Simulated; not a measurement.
## WS2, the end x = 0 of the monolayer 2H WS2-WSe2 line (75 atoms): support functions against a reference

The cell holds 75 atoms: 25 W and 50 S. Cell: a = 15.900 Å, b = 15.900 Å, c = 18.500 Å, α = 90.0°, β = 90.0°, γ = 120.0°. It derives from WS2 (monolayer 2H WS2-WSe2), repeated 5×5×1. monolayer 2H WS2-WSe2: 75 atoms, 0 of 50 S sites given to Se at random, cell and internal coordinates interpolated linearly between the end members (Vegard's rule); not relaxed, displaced by a Gaussian of 0.02 A. Lattice constants are starting values near those of PBE. Vacuum lies along c.

* method: Kohn-Sham DFT, PBE, PAW (set soft_2), plane waves (and 3 further levels or steps)
* program: unnamed code
* settings of one run: cutoff 420 eV, 1×1×1 k-mesh, Fermi-Dirac occupations, smearing width 0.025 eV, threads 8, repeats 1×1×1, PAW set soft 2
* cost: 11 runs, 29 min in all on 8 threads of Arm Neoverse V1, shared host (the runs of this entry)
* notes: One k-point samples the zone, so gaps and level spacings can miss the band edges. The geometry was built by rule, was displaced at random and isn’t relaxed at this level: its force components are 0.40 eV/Å r.m.s. The host structure and its lattice constant were typed by rule, without a check against the phase diagram. Beside vacuum, support functions can miss their usual error bounds without a warning. Only the Γ point is sampled, in a cell whose shortest periodic width is 14 Å. The levels lack spin–orbit coupling, which is large for the heavy elements here.
* free energy per atom: -4063.8029 eV/atom
* r.m.s. force component: 0.4025 eV/Å
* spacing of highest filled and lowest empty level: 2.111 eV
* potential in mid-vacuum, over the Fermi level: 4.711 eV
* wall time of the 11 DFT runs: 29 min

Against plane waves at 750 eV, the forces differ by 0.13 meV/Å (0.033 %) with support functions medium, and by 0.036 meV/Å in the closest run (support functions high). At 75 atoms the fastest of the runs at a preset level, support functions low, takes 1.5 times the time of plane waves, in 12 SCF cycles against 12.

[Hosts, paths, dates, database ids (printed as entryN), source tags and the programs' standing remarks are cut or masked in the printed files.]
